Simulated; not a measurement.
# How fast states decay through RbLiNbOF5

Aim: relax a made-up compound, RbLiNbOF5, and see how good a tunnel barrier it would be. It is built by putting Rb for part of the Li in the Li2NbOF5 structure of space group Cm, with the volume rescaled by atomic radii. The parent structure comes from the Materials Project.

Main program and level: unnamed code; r2SCAN DFT, plane waves, PAW files, in the first sound run; inputs show where later runs differ.

The structure was built from a prototype and need not be the compound's stable phase.

**1. Set-up**

The cell holds 9 atoms: 1 Rb, 1 Li, 1 Nb, 1 O and 5 F. Cell: a = 5.479 Å, b = 5.479 Å, c = 5.063 Å, α = 90.4°, β = 90.4°, γ = 119.9°. It derives from Li2NbOF5. Rb for part of the Li in the Li2NbOF5 structure of space group Cm.

**2. Relaxing the new crystal**

The substituted atoms don't fit the parent's cell, so cell and atoms relax together. A small smearing keeps the run stable in case the gap closes on the way.

File input.yaml:

```yaml
crystal:
  lattice:
    - [2.7435279248, -4.7424363107, 0.0]
    - [2.7435279248, 4.7424363107, 0.0]
    - [-0.0621367137, 0.0, 5.0628490144]
  atoms:
    - { symbol: Rb, position: [0.342151, 0.66413, 0.503488] }
    - { symbol: Li, position: [0.66413, 0.342151, 0.503488] }
    - { symbol: Nb, position: [0.024778, 0.024778, 0.018489] }
    - { symbol: O, position: [0.311577, 0.311577, 0.246515] }
    - { symbol: F, position: [0.677604, 0.677604, 0.745278] }
    - { symbol: F, position: [0.674479, 0.996627, 0.244049] }
    - { symbol: F, position: [0.992797, 0.315834, 0.747326] }
    - { symbol: F, position: [0.315834, 0.992797, 0.747326] }
    - { symbol: F, position: [0.996627, 0.674479, 0.244049] }
kpoints:
  mp_grid: { grid: [6, 6, 4] }
scf:
  occupations: { method: gaussian, width: 0.03 }
hamiltonian:
  xc: r2scan
output:
  forces: true
  stress: true
relax:
  f_tol: 0.02
  max_steps: 60
  cell: {}
```

Launch:

```
$ dft run input.yaml --threads 2 --pin off --max-ram 4096MiB --backend cpu --events-out ev --progress --plain --runs-dir out
```

Numbers of over 12 decimals in the logs are rounded to 6 here.

The log of the run:

```text
Engine: dft, aarch64-unknown-linux-gnu
Pseudopotentials: kind: paw
Pseudopotential: Rb, paw, valence charge 9, recommended cutoff 500 eV (meta_gga), Rb.paw
Pseudopotential: Li, paw, valence charge 3, recommended cutoff 500 eV (meta_gga), Li.paw
Pseudopotential: Nb, paw, valence charge 13, recommended cutoff 500 eV (meta_gga), Nb.paw
Pseudopotential: O, paw, valence charge 6, recommended cutoff 500 eV (meta_gga), O.paw
Pseudopotential: F, paw, valence charge 7, recommended cutoff 500 eV (meta_gga), F.paw
Functional definition: r2SCAN
  parameter k0 = 0.174
  parameter k1 = 0.065
  parameter a1 = 4.9479
  exchange = r2scan_x(k0 = k0, k1 = k1, a1 = a1)
  correlation = r2scan_c
Crystal: 9 atoms, lattice volume = 131.746 Å³
Basis set: ecut = 500 eV, 3345 PW (Γ), exchange–correlation on 160×160×160 points (64 copies of the dense FFT grid, shifted against one another)
Bands: 42, of which v1, the nominal top of the filled ones, is band 33 counted from 1 (32 counted from 0)
Symmetry: 1 space group operations
Space group: P1 (ITA 1), of the structure as read, at distance tolerance 5.1e-5 Å
k-points: 76 of 144 (time reversal used)
Non-local potential: Rb, projectors of the file, l = 0: 3, l = 1: 2, l = 2: 2
Non-local potential: Li, projectors of the file, l = 0: 3, l = 1: 2, l = 2: 1
Non-local potential: Nb, projectors of the file, l = 0: 3, l = 1: 2, l = 2: 2, l = 3: 1
Non-local potential: O, projectors of the file, l = 0: 2, l = 1: 2, l = 2: 1
Non-local potential: F, projectors of the file, l = 0: 2, l = 1: 2, l = 2: 1
PAW form: soft (Blöchl's): semilocal exchange-correlation on the pseudo side does not see the compensation charge
PAW frozen core: Rb, regenerated for the run's functional (the file was generated under x = pbe(κ = 0.804, μ = 0.219515), c = pbe(β = 0.066725))
PAW frozen core: Nb, regenerated for the run's functional (the file was generated under x = pbe(κ = 0.804, μ = 0.219515), c = pbe(β = 0.066725))
PAW frozen core: O, regenerated for the run's functional (the file was generated under x = pbe(κ = 0.804, μ = 0.219515), c = pbe(β = 0.066725))
PAW frozen core: F, regenerated for the run's functional (the file was generated under x = pbe(κ = 0.804, μ = 0.219515), c = pbe(β = 0.066725))
PAW one-centre angular grid: Rb, 302 points (default); XC on 160 Gauss nodes
PAW one-centre angular grid: Li, 302 points (default); XC on 327 of its mesh's 2665 points in the sphere
PAW one-centre angular grid: Nb, 590 points (default); XC on 160 Gauss nodes
PAW one-centre angular grid: O, 302 points (default); XC on 160 Gauss nodes
PAW one-centre angular grid: F, 302 points (default); XC on 160 Gauss nodes
Initial density: superposition of atomic densities (neutral atoms: chi_scale 0, normalization atom), corrected by the library's trained network
Initial wavefunctions: pseudopotential atomic-orbital guess
Functional: x = r2scan, c = r2scan; τ floored in thin density (d = 2e-4 eV/Å³)
SCF iter   1: F=—  HF=-12669.854409 eV  |F-HF|=—  |Δ(HF+E_count)|=         —  Δρ=1.96e-2  dr2=9.11e-1  dr2_τ=3.53e-1  ethr=1.77e-3  ⟨swp⟩=6.3  Hψ=13187  notcnv=0
preconditioner: auto → Resta (q_TF=auto, 2.431 Å⁻¹)  ε∞=3.7  [insulator: Δε(μ)=3.105 eV  Ē_g=14.774 eV  σ=0.030 eV  W_gap=1.00  n_scr=26 (ndim 8)  ℏωp=24.2 eV  f_vac=0.113  D(μ)=0.00/eV (n_scr^D=0)  ε∞_Penn≈3.7]
SCF iter   2: F=—  HF=-12669.915434 eV  |F-HF|=—  |Δ(HF+E_count)|=   6.10e-2  Δρ=1.90e-2  dr2=5.13e-1  dr2_τ=1.04e-1  ethr=1.38e-3  ⟨swp⟩=3.0  Hψ=6558  notcnv=0  defer=282
SCF iter   3: F=—  HF=-12669.860271 eV  |F-HF|=—  |Δ(HF+E_count)|=   5.52e-2  Δρ=4.66e-3  dr2=3.25e-2  dr2_τ=4.00e-3  ethr=7.77e-4  ⟨swp⟩=2.0  Hψ=4984  notcnv=0  defer=54
automatic band count: iteration 3 solves 39 bands in place of 42: the levels show a gap, and the empty bands left out lie too high to hold charge; the band table lists the bands solved (type scf.n_extra_bands for more)
SCF iter   4: F=—  HF=-12669.856296 eV  |F-HF|=—  |Δ(HF+E_count)|=   3.97e-3  Δρ=1.96e-3  dr2=2.55e-3  dr2_τ=4.29e-4  ethr=4.92e-5  ⟨swp⟩=2.0  Hψ=3764  notcnv=0  defer=62
SCF iter   5: F=—  HF=-12669.856308 eV  |F-HF|=—  |Δ(HF+E_count)|=   1.12e-5  Δρ=5.72e-4  dr2=3.05e-4  dr2_τ=3.47e-5  ethr=3.86e-6  ⟨swp⟩=2.6  Hψ=5359  notcnv=0  defer=62
SCF iter   6: F=—  HF=-12669.856356 eV  |F-HF|=—  |Δ(HF+E_count)|=   4.82e-5  Δρ=1.88e-4  dr2=6.11e-5  dr2_τ=4.36e-6  ethr=4.63e-7  ⟨swp⟩=2.2  Hψ=5121  notcnv=0  defer=62
SCF iter   7: F=—  HF=-12669.856355 eV  |F-HF|=—  |Δ(HF+E_count)|=   8.36e-7  Δρ=6.36e-5  dr2=7.94e-6  dr2_τ=3.83e-7  ethr=9.25e-8  ⟨swp⟩=2.4  Hψ=3827  notcnv=0  defer=62
SCF iter   8: F=—  HF=-12669.856356 eV  |F-HF|=—  |Δ(HF+E_count)|=   6.72e-7  Δρ=3.86e-5  dr2=3.80e-6  dr2_τ=2.27e-7  ethr=1.20e-8  ⟨swp⟩=2.5  Hψ=4780  notcnv=0  defer=62
SCF iter   9: F=—  HF=-12669.856355 eV  |F-HF|=—  |Δ(HF+E_count)|=   3.57e-7  Δρ=1.25e-5  dr2=3.67e-7  dr2_τ=4.14e-9  ethr=5.76e-9  ⟨swp⟩=1.0  Hψ=2901  notcnv=0  defer=62
SCF iter  10: F=-12669.856355 eV  HF=-12669.856355 eV  |F-HF|=3.09e-8  |Δ(HF+E_count)|=   2.04e-8  Δρ=5.53e-6  dr2=3.82e-8  dr2_τ=1.89e-9  ethr=1.52e-10  ⟨swp⟩=4.0  Hψ=9880  notcnv=0
SCF 1 converged in 10 iterations: F = -12669.856355 eV  dr2 = 3.82e-8
  greatest PAW one-centre occupation: 1.001 electrons in one spin orbital (limit 2), on the Nb atom at site 2 (counted from 0), in its partial waves of l = 0
relax step   1: F+E_penalty+E_count = -12669.85635527 eV  Δ(F+E_penalty+E_count) = +0.000e0 eV  max|allowed force component| = 6.304e0 eV/Å  Δτ_max = 0.0000 Å  P = -3.783 GPa  Ω = 131.746 Å³  (10 SCF iters, dr2 threshold 1.00e-7 eV, accepted)
Crystal: 9 atoms, lattice volume = 130.825 Å³
Basis set: ecut = 500 eV, 3301 PW (Γ), exchange–correlation on 160×160×160 points (64 copies of the dense FFT grid, shifted against one another)
Initial density: handed on by an earlier stage of this run
Initial wavefunctions: those handed on with the density
iter 1 solved again at ethr=7.62e-4 eV; its pass at ethr=3.10e-3 eV (dr2=5.03e-1 eV) is discarded
SCF iter   1: F=—  HF=-12674.006049 eV  |F-HF|=—  |Δ(HF+E_count)|=         —  Δρ=2.89e-2  dr2=5.11e-1  dr2_τ=1.05e1  ethr=7.62e-4  ⟨swp⟩=1.0  Hψ=13205  notcnv=0
automatic band count: iteration 1 solves 38 bands in place of 42: the levels show a gap, and the empty bands left out lie too high to hold charge; the band table lists the bands solved (type scf.n_extra_bands for more)
preconditioner: auto → Resta (q_TF=auto, 2.434 Å⁻¹)  ε∞=4.5  [insulator: Δε(μ)=4.112 eV  Ē_g=13.073 eV  σ=0.030 eV  W_gap=1.00  n_scr=26 (ndim 8)  ℏωp=24.3 eV  f_vac=0.122  D(μ)=0.00/eV (n_scr^D=0)  ε∞_Penn≈4.5]
[...]
relax step  53: F+E_penalty+E_count = -12676.05071387 eV  Δ(F+E_penalty+E_count) = -9.589e-3 eV  max|allowed force component| = 9.990e-2 eV/Å  Δτ_max = 0.0942 Å  P = -0.007 GPa  Ω = 145.582 Å³  energy of the carried Pulay correction = +2.123e-3 eV  (8 SCF iters, dr2 threshold 5.27e-7 eV, accepted)
relax step  54: F+E_penalty+E_count = -12676.05528673 eV  Δ(F+E_penalty+E_count) = -4.573e-3 eV  max|allowed force component| = 2.121e-1 eV/Å  Δτ_max = 0.1442 Å  P = +0.215 GPa  Ω = 143.439 Å³  energy of the carried Pulay correction = +3.457e-3 eV  (8 SCF iters, dr2 threshold 6.24e-7 eV, accepted)
relax step  55: F+E_penalty+E_count = -12676.06141885 eV  Δ(F+E_penalty+E_count) = -6.132e-3 eV  max|allowed force component| = 1.143e-1 eV/Å  Δτ_max = 0.0318 Å  P = +0.148 GPa  Ω = 143.840 Å³  energy of the carried Pulay correction = +3.197e-3 eV  (7 SCF iters, dr2 threshold 9.00e-7 eV, accepted)
relax step  56: F+E_penalty+E_count = -12676.06865965 eV  Δ(F+E_penalty+E_count) = -7.241e-3 eV  max|allowed force component| = 2.755e-1 eV/Å  Δτ_max = 0.1757 Å  P = -0.178 GPa  Ω = 140.917 Å³  energy of the carried Pulay correction = +5.027e-3 eV  (8 SCF iters, dr2 threshold 8.17e-7 eV, accepted)
relax step  57: F+E_penalty+E_count = -12676.07662038 eV  Δ(F+E_penalty+E_count) = -7.961e-3 eV  max|allowed force component| = 9.479e-2 eV/Å  Δτ_max = 0.0300 Å  P = +0.118 GPa  Ω = 142.040 Å³  energy of the carried Pulay correction = +4.317e-3 eV  (7 SCF iters, dr2 threshold 9.00e-7 eV, accepted)
relax step  58: F+E_penalty+E_count = -12676.07719037 eV  Δ(F+E_penalty+E_count) = -5.700e-4 eV  max|allowed force component| = 7.407e-2 eV/Å  Δτ_max = 0.0230 Å  P = +0.021 GPa  Ω = 142.562 Å³  energy of the carried Pulay correction = +3.987e-3 eV  (7 SCF iters, dr2 threshold 5.62e-7 eV, accepted)
relax step  59: F+E_penalty+E_count = -12676.07835720 eV  Δ(F+E_penalty+E_count) = -1.167e-3 eV  max|allowed force component| = 2.316e-2 eV/Å  Δτ_max = 0.0450 Å  P = -0.005 GPa  Ω = 142.014 Å³  energy of the carried Pulay correction = +4.333e-3 eV  (7 SCF iters, dr2 threshold 3.43e-7 eV, accepted)
relax step  60: F+E_penalty+E_count = -12676.07886650 eV  Δ(F+E_penalty+E_count) = -5.093e-4 eV  max|allowed force component| = 7.943e-3 eV/Å  Δτ_max = 0.0216 Å  P = +0.004 GPa  Ω = 142.223 Å³  energy of the carried Pulay correction = +4.199e-3 eV  (10 SCF iters, accepted)
Basis set: ecut = 500 eV, 3591 PW (Γ), exchange–correlation on 180×240×144 points (64 copies of the dense FFT grid, shifted against one another)
iter 1 solved again at ethr=3.82e-7 eV; its pass at ethr=3.10e-3 eV (dr2=2.52e-4 eV) is discarded
SCF iter   1: F=—  HF=-12676.070705 eV  |F-HF|=—  |Δ(HF+E_count)|=         —  Δρ=5.17e-4  dr2=3.18e-5  dr2_τ=2.20e-4  ethr=3.82e-7  ⟨swp⟩=3.0  Hψ=22253  notcnv=0
preconditioner: auto → Resta (q_TF=auto, 2.401 Å⁻¹)  ε∞=3.1  [insulator: Δε(μ)=4.751 eV  Ē_g=16.155 eV  σ=0.030 eV  W_gap=1.00  n_scr=28 (ndim 8)  ℏωp=23.3 eV  f_vac=0.193  D(μ)=0.00/eV (n_scr^D=0)  ε∞_Penn≈3.1]
SCF iter   2: F=—  HF=-12676.072248 eV  |F-HF|=—  |Δ(HF+E_count)|=   1.54e-3  Δρ=2.61e-4  dr2=8.51e-6  dr2_τ=3.43e-5  ethr=4.82e-8  ⟨swp⟩=2.0  Hψ=5905  notcnv=0
SCF iter   3: F=—  HF=-12676.072351 eV  |F-HF|=—  |Δ(HF+E_count)|=   1.03e-4  Δρ=4.70e-5  dr2=1.81e-6  dr2_τ=3.84e-7  ethr=1.29e-8  ⟨swp⟩=2.0  Hψ=5797  notcnv=0
SCF iter   4: F=—  HF=-12676.072398 eV  |F-HF|=—  |Δ(HF+E_count)|=   4.74e-5  Δρ=8.51e-6  dr2=3.28e-8  dr2_τ=1.85e-8  ethr=2.74e-9  ⟨swp⟩=2.1  Hψ=4692  notcnv=0
SCF iter   5: F=—  HF=-12676.072398 eV  |F-HF|=—  |Δ(HF+E_count)|=   8.85e-8  Δρ=4.69e-6  dr2=2.27e-8  dr2_τ=4.19e-9  ethr=4.96e-11  ⟨swp⟩=2.0  Hψ=5472  notcnv=0
SCF iter   6: F=—  HF=-12676.072398 eV  |F-HF|=—  |Δ(HF+E_count)|=   6.52e-9  Δρ=1.43e-6  dr2=2.33e-9  dr2_τ=4.24e-10  ethr=3.44e-11  ⟨swp⟩=2.0  Hψ=4864  notcnv=0
SCF iter   7: F=—  HF=-12676.072398 eV  |F-HF|=—  |Δ(HF+E_count)|=   2.61e-9  Δρ=2.41e-7  dr2=1.71e-10  dr2_τ=5.57e-12  ethr=3.54e-12  ⟨swp⟩=2.0  Hψ=4841  notcnv=0
SCF iter   8: F=-12676.072398 eV  HF=-12676.072398 eV  |F-HF|=2.91e-11  |Δ(HF+E_count)|=  4.00e-10  Δρ=1.60e-7  dr2=3.26e-11  dr2_τ=2.18e-12  ethr=1.00e-12  ⟨swp⟩=4.0  Hψ=10860  notcnv=0
SCF 61 converged in 8 iterations: F = -12676.072398 eV  dr2 = 3.26e-11
relax step  61: F+E_penalty+E_count = -12676.07239814 eV  Δ(F+E_penalty+E_count) = +6.468e-3 eV  max|allowed force component| = 7.351e-3 eV/Å  Δτ_max = 0.0000 Å  P = +0.004 GPa  Ω = 142.223 Å³  stress off target by 2.63e-2 GPa  SCF on the basis re-selected at this cell (its energy is not comparable with the rows above)  (8 SCF iters)
basis re-selected at this cell: Δ(F+E_penalty+E_count) = +6.468e-3 eV, ΔP = +0.001 GPa vs the last step (what re-selecting the basis moved, of the pressure what is left beyond the Pulay correction that the steps carried, after the strain that the cell walked since its last selection, with what the two solves' SCF thresholds leave and, on support functions, any second-order correction that the steps lacked; it is no measure of the basis error at this ecutwfc). The dense FFT grid was sized anew with the basis: this SCF ran on 45×60×36 points, the steps before it on 45×54×40, so part of this shift can come from that change (see relax.cell in the input reference). [rest of the remark cut]
SCF converged after 8 iterations
Free energy (F): -12676.072398 eV
Harris-Foulkes:  -12676.072398 eV  (|F-HF|=2.91e-11)
Internal energy: -12676.072398 eV  (E = F + TS)
E sigma→0 (E₀):  -12676.072398 eV
Fermi energy:    3.707195 eV
--- Per-component energies (eV) ---
  E_band       = -721.386884
  E_kinetic    = 1824.825861
  E_local      = -6440.262185  (includes V_loc(G=0)·N_el)
  E_nonlocal   = 663.618490
  E_hartree    = 2395.066524
  E_xc         = -775.901925
  E_vxc        = -1092.268909  (∫ρ·V_xc dr)
  E_paw        = -6919.428965  (= ΣΔE_a)
  E_vpaw       = -542.099006  (= ΣTr[D̂ρ^β])
  E_aug_tail   = 0.006087  (compensation charges beyond the density's cutoff)
  E_vtau       = 74.659471  (kinetic-family band-sum trace: ∫τ·v_τ [+ j·A + Jᵃ·Aᵃ] dr)
  E_ewald      = -3423.468028
  E_core_change = -0.528257  (= ΣΔE_core)
  E_smearing   = -0.000000  (= −TS)
  E_closure    = 0.000000  (closes the sum)
  Σ components = -12676.072398   (vs F -12676.072398, Δ=0.00e0)
--- Forces (eV/Å), atoms counted from 1 ---
  atom   1  Rb    -0.00025394    -0.00004749    -0.00109925
  atom   2  Li     0.00622977    -0.00045909     0.00494858
  atom   3  Nb    -0.00706968    -0.00100388    -0.00735011
  atom   4  O     -0.00684722    -0.00166817    -0.00590542
  atom   5  F      0.00386700     0.00115109     0.00404672
  atom   6  F      0.00515193     0.00132965    -0.00261145
  atom   7  F     -0.00138038    -0.00071478     0.00429528
  atom   8  F     -0.00256708    -0.00002842     0.00480564
  atom   9  F      0.00287044     0.00144521    -0.00112134
  max |Σ_I F_I| component: 8.65e-6 eV/Å
--- Stress (GPa, compression-positive) ---
        0.006585       0.003233       0.017256
        0.003236      -0.003866       0.003273
        0.017256       0.003270       0.010025
  P = ⅓ Tr σ = 0.0042 GPa (0.042 kbar)
--- Relaxed structure (58 steps of the walk, 55 accepted, 3 SCFs on fresh bases) ---
  F+E_penalty+E_count = -12676.07239814 eV   max|allowed force component| = 7.351e-3 eV/Å   (the final SCF, on the basis selected at the relaxed cell)
  cell:  # Å, volume = 142.2234 Å³
    - [1.388093, -5.811538, 0.088954]
    - [3.377233, 6.962267, 0.458949]
    - [0.451580, 0.184465, 4.908289]
  atoms:
    - { symbol: Rb, position: [0.250441, 0.695015, 0.695326] }
    - { symbol: Li, position: [0.529402, 0.474778, 0.474994] }
    - { symbol: Nb, position: [0.056891, 0.0011325, 0.00112776] }
    - { symbol: O, position: [0.281944, 0.226284, 0.226015] }
    - { symbol: F, position: [0.777687, 0.722218, 0.722260] }
    - { symbol: F, position: [0.572785, 0.744028, 0.196114] }
    - { symbol: F, position: [1.024172, 0.195641, 0.744315] }
    - { symbol: F, position: [0.478738, 1.196009, 0.744222] }
    - { symbol: F, position: [1.027917, 0.744871, 0.195634] }
```

Run time: 36 min. Hardware: 2 threads of Arm Neoverse V2, shared host; peak memory 1 GiB.

Step by step (22 of 61):

```
step  energy less that of the first step (eV)  largest force component (eV/Å)  pressure (GPa)  volume (Å³)
   1                                   0.0000                          6.3044           -3.78       131.75
   4                                  -5.3604                          0.5337           -1.18       139.36
   7                                  -5.5777                          0.2661            0.65       136.24
  10                                  -5.7915                          0.3286           -0.37       141.67
  12                                  -5.8776                          0.2745            0.31       143.20
  15                                  -5.9061                          0.1331            0.10       146.45
  18                                  -5.9063                          0.5246           -0.16       151.12
  21                                  -5.9324                          0.0796            0.07       148.94
 24*                                  -5.9694                          0.0116            0.41       149.09
  27                                  -6.0013                          0.0437            0.06       155.15
  30                                  -6.0333                          0.3111           -0.17       157.73
  32                                  -6.0403                          0.6199           -0.23       152.37
  35                                  -6.1169                          0.1220            0.12       152.24
  38                                  -6.1259                          0.0537            0.01       152.33
  41                                  -6.1324                          0.0284            0.05       151.56
  44                                  -6.1371                          0.0601            0.08       149.98
  47                                  -6.1390                          0.0138            0.00       149.15
  50                                  -6.1737                          0.1255            0.45       146.47
  52                                  -6.1848                          0.0739           -0.25       147.26
  55                                  -6.2051                          0.1143            0.15       143.84
  58                                  -6.2208                          0.0741            0.02       142.56
 61*                                  -6.2160                          0.0074            0.00       142.22
```

Relaxation steps marked * repeat the geometry before them on a plane-wave basis chosen anew for their cell, so energy and pressure can jump there. Other such steps can lie between the rows shown. Relaxation steps 18, 32, 51 were tried and not accepted.

```
     cell as run  before   after   change
           a (Å)   5.479   5.976   +9.1 %
           b (Å)   5.479   7.752  +41.5 %
           c (Å)   5.063   4.932   -2.6 %
           α (°)   90.35   82.39   -8.8 %
           β (°)   90.35   90.02   -0.4 %
           γ (°)  119.90  140.48  +17.2 %
volume (Å³/atom)   14.64   15.80   +8.0 %
```

The atoms that moved most (Å, as changes of fractional coordinates times the final cell):

```
atom      dx      dy      dz  length
 Li2   0.248   1.701  -0.091   1.721
  F6  -1.016  -1.177  -0.360   1.596
 Rb1   0.064   0.783   0.948   1.231
  F7  -0.364  -1.020  -0.067   1.085
  F8   0.911   0.468   0.093   1.028
  O4  -0.338  -0.425  -0.142   0.562
  F9   0.259   0.299  -0.203   0.445
  F5   0.279  -0.275  -0.084   0.401
```

This step gave:

* free energy: -12676.0724 eV
* Fermi energy: 3.707 eV
* pressure: 0.004248 GPa

The largest force component on a free atom ends at 0.0074 eV/Å.

(Continued in part 2 of 4.)

[Logs are printed without paths, hosts, clocks, repeated set-up lines and the standing remarks that a program may print on its own settings, such as how far it seeks lower states.]

[Hosts, paths, dates, database ids (printed as entryN), source tags and the programs' standing remarks are cut or masked in the printed files.]
